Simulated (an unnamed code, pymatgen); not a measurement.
## An unknown phase: cell and symmetry from its lines

Radiation: X-rays of λ = 0.4592 Å. One phase. Its formula is ZnCr2As2.

Simulated with pymatgen: kinematic powder X-ray diffraction, neutral independent atoms without anomalous dispersion, Lorentz-polarisation factor of an unpolarised beam without monochromator; isotropic B of 1.18 Å² (As), 1.13 Å² (Zn) and 1.44 Å² (Cr). In this Laue class inequivalent planes fall at the same angle; a line is named by one strong member, which may differ between radiations. Listed are lines of intensity 2 or more between 1° and 18°.

| 2θ (°) | I |
| --- | --- |
| 5.270 | 8.7 |
| 6.868 | 14.8 |
| 8.661 | 33.4 |
| 10.551 | 7.0 |
| 11.910 | 100.0 |
| 12.600 | 77.1 |
| 13.032 | 4.5 |
| 14.745 | 7.8 |
| 15.937 | 11.1 |
| 17.372 | 26.1 |

Q: What are the crystal system, the lattice parameters and the possible space groups?

A cell with hexagonal axes accounts for every line: 1/d² = 4(h² + hk + k²)/(3a²) + l²/c². Least squares over the listed lines gives 4/(3a²) = 0.068063 and 1/c² = 0.040092 Å⁻².

| 2θ (°) | 1/d² obs | hkl | 1/d² calc |
| --- | --- | --- | --- |
| 5.270 | 0.04009 | 001 | 0.04009 |
| 6.868 | 0.06806 | 100 | 0.06806 |
| 8.661 | 0.10816 | 101 | 0.10816 |
| 10.551 | 0.16037 | 002 | 0.16037 |
| 11.910 | 0.20418 | 110 | 0.20419 |
| 12.600 | 0.22842 | 012 | 0.22843 |
| 13.032 | 0.24429 | 111 | 0.24428 |
| 14.745 | 0.31235 | 021 | 0.31235 |
| 15.937 | 0.36455 | 112 | 0.36456 |
| 17.372 | 0.43263 | 202 | 0.43262 |

Cell: a = 4.426 Å, c = 4.994 Å; volume 84.7 Å³.

In the true structure no condition holds for general hkl: the lattice is primitive. The space group sets no further condition on zones or rows. Absences alone leave P3, P-3, P312, P321, P3m1, P31m, P-31m, P-3m1, P6, P-6, P6/m, P622, P6mm, P-6m2, P-62m and P6/mmm; intensities must choose among them.

In the model, 1 formula unit of ZnCr2As2 fills the cell, 16.9 Å³ a site, density 6.26 g/cm³.

The structure behind the pattern is ZnCr2As2 in P-3m1 (no. 164):

| site | atom | x | y | z |
| --- | --- | --- | --- | --- |
| 2d | As | 2/3 | 1/3 | 0.3043 |
| 1a | Zn | 0 | 0 | 0 |
| 2d | Cr | 2/3 | 1/3 | 0.8087 |

The structure is made up (other elements in a known structure type) and was relaxed with DFT (PBE) in that symmetry; it need not be stable.

What the underlying runs cost (ZnCr2As2), all on 4 threads of Arm Neoverse V1, shared host:

| program | run | level | atoms | k-mesh | cutoff | wall time |
| --- | --- | --- | --- | --- | --- | --- |
| pymatgen | X-ray powder pattern | – | – | – | – | 1.3 s |
| unnamed code | cell relaxation | PBE, spin-polarised | 5 | 8×8×4 | 420 eV | 1.8 min |

[A formula made up here can match a known compound.]
